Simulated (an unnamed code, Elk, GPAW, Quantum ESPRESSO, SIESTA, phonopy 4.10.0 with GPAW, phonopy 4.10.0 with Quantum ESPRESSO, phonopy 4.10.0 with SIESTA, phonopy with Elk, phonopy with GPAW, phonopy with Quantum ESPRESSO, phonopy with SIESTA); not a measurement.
# SrSi3 (Pm-3m): frozen phonons in the unit cell

Is this structure of SrSi3 (Pm-3m) stable at the zone centre, and do the programs agree?

Calculated with Quantum ESPRESSO 7.5; DFT PBE, scalar-relativistic, plane waves, JTH PAW pseudopotentials (first level).

Most raw output is cut from this account.

The structure was built from a prototype and need not be the compound's stable phase.

### Step 1. The structure

It takes space group Pm-3m (No. 221, cubic). The conventional cell has a = 4.579 Å, b = 4.579 Å, c = 4.579 Å, α = 90.00°, β = 90.00°, γ = 90.00°. Nearest to Sr lie 12 Si at 3.24 Å. Nearest to Si lie 4 Sr at 3.24 Å and 8 Si at 3.24 Å. Farther neighbours are not listed.

Structure file:

```cif
data_structure
_symmetry_space_group_name_H-M 'Pm-3m'
_symmetry_Int_Tables_number 221
_cell_length_a 4.5789
_cell_length_b 4.5789
_cell_length_c 4.5789
_cell_angle_alpha 90.000
_cell_angle_beta 90.000
_cell_angle_gamma 90.000
_cell_volume 96.00
loop_
_atom_site_label
_atom_site_type_symbol
_atom_site_symmetry_multiplicity
_atom_site_Wyckoff_symbol
_atom_site_fract_x
_atom_site_fract_y
_atom_site_fract_z
_atom_site_occupancy
Sr1 Sr 1 a 0.00000 0.00000 0.00000 1
Si1 Si 3 c 0.00000 0.50000 0.50000 1
```

### Step 2. A probe with smearing

A cheap run with smearing and empty bands tells whether the crystal has a gap, which sets the smearing width and the k meshes later on.

This step: DFT PBE, scalar-relativistic, plane waves, PAW; PAW set soft_1 (unnamed code).

The input, input.yaml:

```yaml
crystal:
  lattice:
    - [4.57885697, 0.0, 0.0]
    - [0.0, 4.57885697, 0.0]
    - [0.0, 0.0, 4.57885697]
  atoms:
    - { symbol: Sr, position: [0.0, 0.0, 0.0] }
    - { symbol: Si, position: [0.0, 0.5, 0.5] }
    - { symbol: Si, position: [0.5, 0.0, 0.5] }
    - { symbol: Si, position: [0.5, 0.5, 0.0] }
kpoints:
  mp_grid: { grid: [4, 4, 4] }
hamiltonian:
  xc: pbe
  pseudopotentials: { kind: paw, paw: { folder: soft_1 } }
scf:
  occupations: { method: gaussian, width: 0.1 }
output:
  forces: true
  stress: true
  eigenvalues: true
```

The run is started by

```bash
$ dft run input.yaml --threads 2 --pin off --max-ram 5120MiB --backend cpu --events-out ev --progress --plain --runs-dir out
```

The job ended after 0.41 s (2 threads of Intel Xeon Platinum 8559C (Emerald Rapids), shared host; peak memory 0.36 GiB).

Worked out from the results:

```yaml
pressure: -7.759 GPa
volume_per_atom: 24.00 Å³
gap_on_the_k_mesh: 0 eV
```

No gap opens on this mesh, so smearing is kept; the start stands at -7.8 GPa.

### Step 3. The level's own cell, Quantum ESPRESSO PBE

A level has its own equilibrium cell, which is sought here; levels that aren't relaxed below take the first one's cell. Plane waves with JTH PAW potentials: the basis doesn't move with the atoms and converges with the cutoff.

This step: DFT PBE, scalar-relativistic, plane waves, JTH PAW pseudopotentials (Quantum ESPRESSO 7.5).

The input, relax.py:

```python
import os
import numpy as np
from ase.io import read, write
from ase.calculators.espresso import Espresso, EspressoProfile
from ase.constraints import FixSymmetry
from ase.optimize import BFGS
from ase.filters import FrechetCellFilter

def calculator(label):
    return Espresso(profile=EspressoProfile(command='mpirun -n 2 pw.x -nk 2', pseudo_dir=os.path.abspath('pseudo')), directory=label,
                    pseudopotentials={'Sr': 'Sr.upf', 'Si': 'Si.upf'}, kpts=(10, 10, 10),
                    input_data=dict(ecutwfc=54.0, ecutrho=270.0, occupations='smearing', smearing='fd', degauss=0.00735, conv_thr=1e-10,
                                    mixing_beta=0.7, electron_maxstep=200, tprnfor=True, tstress=True))

atoms = read('POSCAR')
atoms.set_constraint(FixSymmetry(atoms, symprec=1e-3))
atoms.calc = calculator('relax')
opt = BFGS(FrechetCellFilter(atoms), trajectory='relax.traj')
if not opt.run(fmax=0.002, steps=80):
    raise RuntimeError('relaxation not converged')
print('cell', atoms.cell.cellpar().round(4), 'volume per atom', round(atoms.get_volume() / len(atoms), 4))
```

The input, POSCAR:

```
Sr Si
 1.0000000000000000
     4.5788569700000004    0.0000000000000000    0.0000000000000000
     0.0000000000000000    4.5788569700000004    0.0000000000000000
     0.0000000000000000    0.0000000000000000    4.5788569700000004
 Sr  Si 
   1   3
Direct
  0.0000000000000000  0.0000000000000000  0.0000000000000000
  0.0000000000000000  0.4999999999999999  0.4999999999999999
  0.4999999999999999  0.0000000000000000  0.4999999999999999
  0.4999999999999999  0.4999999999999999  0.0000000000000000
```

The run is started by

```bash
$ python relax.py
```

The steps of the relaxation:

| step | energy less that of the first step (eV) | volume (Å³) |
| --- | --- | --- |
| 1 | 0.0000 | 96.00 |
| 2 | -0.0474 | 94.91 |
| 3 | -0.4090 | 81.69 |
| 4 | -0.4145 | 79.66 |
| 5 | -0.4148 | 80.03 |

| conventional cell, symmetrised | before | after | change |
| --- | --- | --- | --- |
| a (Å) | 4.579 | 4.309 | -5.9 % |
| b (Å) | 4.579 | 4.309 | -5.9 % |
| c (Å) | 4.579 | 4.309 | -5.9 % |
| volume (Å³/atom) | 24.00 | 20.01 | -16.6 % |

The relaxed structure:

```cif
data_structure
_symmetry_space_group_name_H-M 'P 1'
_symmetry_Int_Tables_number 1
_cell_length_a 4.3093
_cell_length_b 4.3093
_cell_length_c 4.3093
_cell_angle_alpha 90.000
_cell_angle_beta 90.000
_cell_angle_gamma 90.000
_cell_volume 80.03
loop_
_atom_site_label
_atom_site_type_symbol
_atom_site_fract_x
_atom_site_fract_y
_atom_site_fract_z
_atom_site_occupancy
Sr1 Sr 0.00000 0.00000 0.00000 1
Si2 Si 0.00000 0.50000 0.50000 1
Si3 Si 0.50000 0.00000 0.50000 1
Si4 Si 0.50000 0.50000 0.00000 1
```

Numbers from this step:

```
volume per atom : 20.01 Å³
```

The cutoff is raised for this step, since the stress converges more slowly than the forces and a low one would shrink the cell.

### Step 4. Forces on displaced atoms, Quantum ESPRESSO PBE (own cell)

At the zone centre all cells move alike, so single atoms of the unit cell are moved, by 0.02 Å along the few directions that symmetry leaves unlike.

The input, forces.py:

```python
import os
import numpy as np
from ase.io import read, write
from ase.calculators.espresso import Espresso, EspressoProfile
from glob import glob

def calculator(label):
    return Espresso(profile=EspressoProfile(command='mpirun -n 2 pw.x -nk 2', pseudo_dir=os.path.abspath('pseudo')), directory=label,
                    pseudopotentials={'Sr': 'Sr.upf', 'Si': 'Si.upf'}, kpts=(10, 10, 10),
                    input_data=dict(ecutwfc=40.0, ecutrho=200.0, occupations='smearing', smearing='fd', degauss=0.00735, conv_thr=1e-10,
                                    mixing_beta=0.7, electron_maxstep=200, tprnfor=True, tstress=False))

forces = []
for name in sorted(glob('POSCAR-*')):
    atoms = read(name, format='vasp')
    atoms.calc = calculator(name.replace('POSCAR', 'disp'))
    forces.append(atoms.get_forces())
    print(name, 'energy', round(atoms.get_potential_energy(), 6), 'eV  largest force', round(float(abs(forces[-1]).max()), 5), 'eV/A', flush=True)
np.save('forces.npy', np.array(forces))
```

The input, POSCAR:

```
Sr Si
 1.0000000000000000
     4.3093196999999970    0.0000000000000000    0.0000000000000000
     0.0000000000000000    4.3093196999999970    0.0000000000000000
     0.0000000000000000    0.0000000000000000    4.3093196999999970
 Sr  Si 
   1   3
Direct
  0.0000000000000000  0.0000000000000000  0.0000000000000000
  0.0000000000000000  0.5000000000000000  0.5000000000000000
  0.5000000000000000  0.0000000000000000  0.5000000000000000
  0.5000000000000000  0.5000000000000000  0.0000000000000000
```

The input, displace.py:

```python
import phonopy
from phonopy.interface.calculator import read_crystal_structure, write_supercells_with_displacements

cell, info = read_crystal_structure('POSCAR', interface_mode='vasp')
ph = phonopy.Phonopy(cell, supercell_matrix=[1, 1, 1], primitive_matrix='P')
ph.generate_displacements(distance=0.02)
write_supercells_with_displacements('vasp', ph.supercell, ph.supercells_with_displacements)
ph.save('phonopy_disp.yaml')
print(len(ph.supercells_with_displacements), 'displaced supercells of', len(ph.supercell), 'atoms')
```

The run is started by

```bash
$ python displace.py
$ python forces.py
```

The largest force components lie between 0.067 and 0.18 eV/Å. The forces are taken at 40 Ry, well under the cutoff of the relaxation, so they carry a larger basis error.

### Step 5. From forces to phonons, Quantum ESPRESSO PBE (own cell)

Forces over shifts give the constants, symmetry fills in the rest, and the drift of the forces is removed so that the acoustic modes vanish at Γ.

The input, phonons.py:

```python
import numpy as np
import phonopy

ph = phonopy.load('phonopy_disp.yaml', produce_fc=False, is_nac=False)
f = np.load('forces.npy')
ph.forces = f - f.mean(axis=1, keepdims=True)
ph.produce_force_constants()
ph.symmetrize_force_constants()
ph.run_qpoints([[0, 0, 0]])
print('THz', np.round(ph.qpoints.frequencies[0], 3))
ph.set_irreps([0, 0, 0], degeneracy_tolerance=0.05)
ph.show_irreps()
```

The run is started by

```bash
$ python phonons.py
```

Numbers from this step:

| Quantity | Value |
| --- | --- |
| highest optical zone-centre mode (no LO-TO term) | 259.3 cm⁻¹ |
| lowest optical zone-centre mode | -226.5 cm⁻¹ |

No LO-TO term; unit eigenvectors of the mass-weighted matrix. The modes at Γ (shares of kinetic energy by element, %) (negative means imaginary):

| mode | frequency (cm⁻¹) | symmetry | Sr % | Si % |
| --- | --- | --- | --- | --- |
| 1 | -226.5 | T1u | 5 | 95 |
| 2 | -226.5 | T1u | 5 | 95 |
| 3 | -226.5 | T1u | 5 | 95 |
| 4 | 0.0 | T1u | 51 | 49 |
| 5 | 0.0 | T1u | 51 | 49 |
| 6 | 0.0 | T1u | 51 | 49 |
| 7 | 189.9 | T2u | 0 | 100 |
| 8 | 189.9 | T2u | 0 | 100 |
| 9 | 189.9 | T2u | 0 | 100 |
| 10 | 259.3 | T1u | 44 | 56 |
| 11 | 259.3 | T1u | 44 | 56 |
| 12 | 259.3 | T1u | 44 | 56 |

Displacements in mode 2 (-226.5 cm⁻¹), the largest set to 1:
```
Sr1  0.00  0.03 -0.14
Si2  0.00  0.07 -0.29
Si3  0.00 -0.24 -0.29
Si4  0.00  0.07  1.00
```

Displacements in mode 11 (259.3 cm⁻¹), the largest set to 1:
```
Sr1  0.00  0.12  0.73
Si2  0.00 -0.16 -1.00
Si3  0.00 -0.04 -1.00
Si4  0.00 -0.16 -0.27
```

The lowest optical mode at Γ is imaginary, 227i cm⁻¹.

### Step 6. Relaxing the cell, GPAW PBE

A level has its own equilibrium cell, which is sought here; levels that aren't relaxed below take the first one's cell. Plane waves don't move with the atoms and converge with the cutoff; the PAW setups add fixed atomic parts.

This step: DFT PBE, scalar-relativistic, plane waves, GPAW PAW setups (GPAW 26.7.0).

The input, relax.py:

```python
import os
import numpy as np
from ase.io import read, write
from gpaw import GPAW, PW, FermiDirac
from ase.constraints import FixSymmetry
from ase.optimize import BFGS
from ase.filters import FrechetCellFilter

def calculator(label):
    return GPAW(mode=PW(650), xc='PBE', kpts={'size': (10, 10, 10), 'gamma': True}, occupations=FermiDirac(0.1),
                convergence={'forces': 1e-4, 'density': 1e-7}, maxiter=200, txt=label + '.txt')

atoms = read('POSCAR')
atoms.set_constraint(FixSymmetry(atoms, symprec=1e-3))
atoms.calc = calculator('relax')
opt = BFGS(FrechetCellFilter(atoms), trajectory='relax.traj')
if not opt.run(fmax=0.002, steps=80):
    raise RuntimeError('relaxation not converged')
print('cell', atoms.cell.cellpar().round(4), 'volume per atom', round(atoms.get_volume() / len(atoms), 4))
```

POSCAR is that of step 4.

The run is started by

```bash
$ mpirun -n 2 gpaw python relax.py
```

The steps of the relaxation:

| step | energy less that of the first step (eV) | volume (Å³) |
| --- | --- | --- |
| 1 | 0.0000 | 80.03 |
| 2 | -0.0002 | 80.08 |
| 3 | -0.0014 | 80.78 |

| conventional cell, symmetrised | before | after | change |
| --- | --- | --- | --- |
| a (Å) | 4.309 | 4.323 | +0.3 % |
| b (Å) | 4.309 | 4.323 | +0.3 % |
| c (Å) | 4.309 | 4.323 | +0.3 % |
| volume (Å³/atom) | 20.01 | 20.20 | +0.9 % |

The relaxed structure:

```cif
data_structure
_symmetry_space_group_name_H-M 'P 1'
_symmetry_Int_Tables_number 1
_cell_length_a 4.3229
_cell_length_b 4.3229
_cell_length_c 4.3229
_cell_angle_alpha 90.000
_cell_angle_beta 90.000
_cell_angle_gamma 90.000
_cell_volume 80.78
loop_
_atom_site_label
_atom_site_type_symbol
_atom_site_fract_x
_atom_site_fract_y
_atom_site_fract_z
_atom_site_occupancy
Sr1 Sr 0.00000 0.00000 0.00000 1
Si2 Si 0.00000 0.50000 0.50000 1
Si3 Si 0.50000 0.00000 0.50000 1
Si4 Si 0.50000 0.50000 0.00000 1
```

Worked out from the results:

```yaml
volume_per_atom: 20.20 Å³
```

Its volume is 0.9 % above that of the first level. The cutoff is raised for this step, since the stress converges more slowly than the forces and a low one would shrink the cell.

### Step 7. Displaced cells, GPAW PBE (own cell)

The input, forces.py:

```python
import os
import numpy as np
from ase.io import read, write
from gpaw import GPAW, PW, FermiDirac
from glob import glob
from ase.parallel import parprint, world

def calculator(label):
    return GPAW(mode=PW(500), xc='PBE', kpts={'size': (10, 10, 10), 'gamma': True}, occupations=FermiDirac(0.1),
                convergence={'forces': 1e-4, 'density': 1e-7}, maxiter=200, txt=label + '.txt')

forces = []
for name in sorted(glob('POSCAR-*')):
    atoms = read(name, format='vasp')
    atoms.calc = calculator(name.replace('POSCAR', 'disp'))
    forces.append(atoms.get_forces())
    parprint(name, 'energy', round(atoms.get_potential_energy(), 6), 'eV  largest force', round(float(abs(forces[-1]).max()), 5), 'eV/A', flush=True)
if world.rank == 0:
    np.save('forces.npy', np.array(forces))
```

The input, POSCAR:

```
Sr Si
 1.0000000000000000
     4.3229138999999979    0.0000000000000000    0.0000000000000000
     0.0000000000000000    4.3229138999999979    0.0000000000000000
     0.0000000000000000    0.0000000000000000    4.3229138999999979
 Sr  Si 
   1   3
Direct
  0.0000000000000000  0.0000000000000000  0.0000000000000000
  0.0000000000000000  0.5000000000000000  0.5000000000000000
  0.5000000000000000  0.0000000000000000  0.5000000000000000
  0.5000000000000000  0.5000000000000000  0.0000000000000000
```

displace.py is that of step 4.

The run is started by

```bash
$ python displace.py
$ mpirun -n 2 gpaw python forces.py
```

Worked out from the results:

```
net force left over, by displaced cell : 0, 0 eV/Å
```

The largest force components lie between 0.067 and 0.18 eV/Å.

### Step 8. From forces to phonons, GPAW PBE (own cell)

phonons.py is that of step 5.

The run is started by

```bash
$ python phonons.py
```

Worked out from the results:

```
highest optical zone-centre mode (no LO-TO term) : 258.6 cm⁻¹
lowest optical zone-centre mode                  : -227.9 cm⁻¹
```

No LO-TO term; unit eigenvectors of the mass-weighted matrix. Modes at Γ, with each element's share of the kinetic energy (negative means imaginary):

| mode | frequency (cm⁻¹) | symmetry | Sr % | Si % |
| --- | --- | --- | --- | --- |
| 1 | -227.9 | T1u | 5 | 95 |
| 2 | -227.9 | T1u | 5 | 95 |
| 3 | -227.9 | T1u | 5 | 95 |
| 4 | 0.0 | T1u | 51 | 49 |
| 5 | 0.0 | T1u | 51 | 49 |
| 6 | 0.0 | T1u | 51 | 49 |
| 7 | 190.1 | T2u | 0 | 100 |
| 8 | 190.1 | T2u | 0 | 100 |
| 9 | 190.1 | T2u | 0 | 100 |
| 10 | 258.6 | T1u | 44 | 56 |
| 11 | 258.6 | T1u | 44 | 56 |
| 12 | 258.6 | T1u | 44 | 56 |

The highest optical mode goes from 259.3 cm⁻¹ in the first level to 258.6 cm⁻¹, in a cell 0.9 % larger.

### Step 9. Side by side: Quantum ESPRESSO PBE JTH PAW 40 (own cell) and GPAW PBE 500 (own cell)

Modes are matched by rank at each shared wavevector, so modes of unlike symmetry can be paired where their order differs.

Numbers from this step:

```
root-mean-square difference : 0.93 cm⁻¹
largest difference          : 1.4 cm⁻¹
```

Mode numbers are those of the first run; the acoustic modes at Γ are left out. Frequencies side by side, by row:

| q (reciprocal lattice) | mode | Quantum ESPRESSO PBE JTH PAW 40 (own cell) (cm⁻¹) | GPAW PBE 500 (own cell) (cm⁻¹) |
| --- | --- | --- | --- |
| 0 0 0 | 1 | -226.5 | -227.9 |
| 0 0 0 | 2 | -226.5 | -227.9 |
| 0 0 0 | 3 | -226.5 | -227.9 |
| 0 0 0 | 7 | 189.9 | 190.1 |
| 0 0 0 | 8 | 189.9 | 190.1 |
| 0 0 0 | 9 | 189.9 | 190.1 |
| 0 0 0 | 10 | 259.3 | 258.6 |
| 0 0 0 | 11 | 259.3 | 258.6 |
| 0 0 0 | 12 | 259.3 | 258.6 |

The largest difference on the solved modes is 1.40 cm⁻¹, 0.54 % of the first level's highest frequency.

### Step 10. Displaced cells, SIESTA PBE TZP

Strictly confined atomic orbitals (TZP) keep the basis small; forces then carry an error of the basis and a ripple from the real-space grid.

This step: DFT PBE, numerical atomic orbitals (TZP), PseudoDojo norm-conserving pseudopotentials converted to PSML (SIESTA 5.4.2).

The input, forces.py:

```python
import os
import numpy as np
from ase.io import read, write
from ase.units import Rydberg
from ase.calculators.siesta import Siesta
from ase.calculators.siesta.parameters import Species
from glob import glob

def calculator(label):
    return Siesta(label='siesta', directory=label, command='mpirun -n 2 siesta < PREFIX.fdf > PREFIX.out', xc='PBE', basis_set='TZP',
                  energy_shift=0.01 * Rydberg, mesh_cutoff=800 * Rydberg, spin='non-polarized', pseudo_path=os.path.abspath('pseudo'), symlink_pseudos=True,
                  species=[Species(symbol=e, basis_set='TZP', pseudopotential=e + '.psml') for e in ['Sr', 'Si']],
                  fdf_arguments={'kgrid.MonkhorstPack': ['10 0 0 0.0', '0 10 0 0.0', '0 0 10 0.0'], 'SCF.DM.Tolerance': 1e-6, 'MaxSCFIterations': 200, 'SCF.MustConverge': True,
                                 'ElectronicTemperature': '0.1 eV', 'SCF.Mixer.Weight': 0.2, 'SCF.Mixer.History': 8, 'Diag.ParallelOverK': True,
                                 'Grid.CellSampling': ['0.5 0.5 0.0', '0.5 0.0 0.5', '0.0 0.5 0.5']})

forces = []
for name in sorted(glob('POSCAR-*')):
    atoms = read(name, format='vasp')
    atoms.calc = calculator(name.replace('POSCAR', 'disp'))
    forces.append(atoms.get_forces())
    print(name, 'energy', round(atoms.get_potential_energy(), 6), 'eV  largest force', round(float(abs(forces[-1]).max()), 5), 'eV/A', flush=True)
np.save('forces.npy', np.array(forces))
```

The input, POSCAR:

```
Sr Si
 1.0000000000000000
     4.3093196999999970    0.0000000000000000    0.0000000000000000
     0.0000000000000000    4.3093196999999970    0.0000000000000000
     0.0000000000000000    0.0000000000000000    4.3093196999999970
 Sr  Si 
   1   3
Direct
  0.0000000000000000  0.0000000000000000  0.0000000000000000
  0.0000000000000000  0.5000000000000000  0.5000000000000000
  0.5000000000000000  0.0000000000000000  0.5000000000000000
  0.5000000000000000  0.5000000000000000  0.0000000000000000
```

displace.py is that of step 7.

The run is started by

```bash
$ python displace.py
$ python forces.py
```

Numbers from this step:

```
net force left over, by displaced cell : 4.00e-5, 2.00e-5 eV/Å
```

The largest force components lie between 0.091 and 0.24 eV/Å.

### Step 11. Force constants by phonopy, SIESTA PBE TZP

phonons.py is that of step 8.

The run is started by

```bash
$ python phonons.py
```

Worked out from the results:

| Item | Value |
| --- | --- |
| highest optical zone-centre mode (no LO-TO term) | 304.1 cm⁻¹ |
| lowest optical zone-centre mode | -232.6 cm⁻¹ |

No LO-TO term; unit eigenvectors of the mass-weighted matrix. Modes at Γ, with each element's share of the kinetic energy (negative means imaginary):

| mode | frequency (cm⁻¹) | symmetry | Sr % | Si % |
| --- | --- | --- | --- | --- |
| 1 | -232.6 | T1u | 5 | 95 |
| 2 | -232.6 | T1u | 5 | 95 |
| 3 | -232.6 | T1u | 5 | 95 |
| 4 | 0.0 | T1u | 51 | 49 |
| 5 | 0.0 | T1u | 51 | 49 |
| 6 | 0.0 | T1u | 51 | 49 |
| 7 | 225.5 | T2u | 0 | 100 |
| 8 | 225.5 | T2u | 0 | 100 |
| 9 | 225.5 | T2u | 0 | 100 |
| 10 | 304.1 | T1u | 44 | 56 |
| 11 | 304.1 | T1u | 44 | 56 |
| 12 | 304.1 | T1u | 44 | 56 |

Displacements in mode 3 (-232.6 cm⁻¹), the largest set to 1:
```
Sr1  0.00  0.07 -0.14
Si2  0.00  0.13 -0.28
Si3  0.00 -0.48 -0.28
Si4  0.00  0.13  1.00
```

Displacements in mode 8 (225.5 cm⁻¹), the largest set to 1:
```
Sr1  0.00  0.00  0.00
Si2  0.00 -1.00  0.86
Si3 -0.23  0.00 -0.86
Si4  0.23  1.00  0.00
```

The highest optical mode goes from 259 cm⁻¹ in the first level to 304 cm⁻¹ in the same cell.

### Step 12. The two compared: Quantum ESPRESSO PBE JTH PAW 40 (own cell) and SIESTA PBE TZP

Numbers from this step:

```
root-mean-square difference : 33.19 cm⁻¹
largest difference          : 44.74 cm⁻¹
```

Optical modes, paired by symmetry label. Frequencies side by side, by row:

| q (reciprocal lattice) | mode | Quantum ESPRESSO PBE JTH PAW 40 (own cell) (cm⁻¹) | SIESTA PBE TZP (cm⁻¹) |
| --- | --- | --- | --- |
| 0 0 0 | 1 | -226.5 | -232.6 |
| 0 0 0 | 2 | -226.5 | -232.6 |
| 0 0 0 | 3 | -226.5 | -232.6 |
| 0 0 0 | 7 | 189.9 | 225.5 |
| 0 0 0 | 8 | 189.9 | 225.5 |
| 0 0 0 | 9 | 189.9 | 225.5 |
| 0 0 0 | 10 | 259.3 | 304.1 |
| 0 0 0 | 11 | 259.3 | 304.1 |
| 0 0 0 | 12 | 259.3 | 304.1 |

The largest difference on the solved modes is 44.7 cm⁻¹, 17 % of the first level's highest frequency, on a mode that goes from 259 to 304 cm⁻¹.

(Continued in part 2 of 2.)

[Host names and launcher messages were left out of these logs when they were recorded.]

[Logs are printed without paths, hosts, clocks, repeated set-up lines and the standing remarks that a program may print on its own settings, such as how far it seeks lower states.]

[Hosts, paths, dates, database ids (printed as entryN), source tags and the programs' standing remarks are cut or masked in the printed files.]
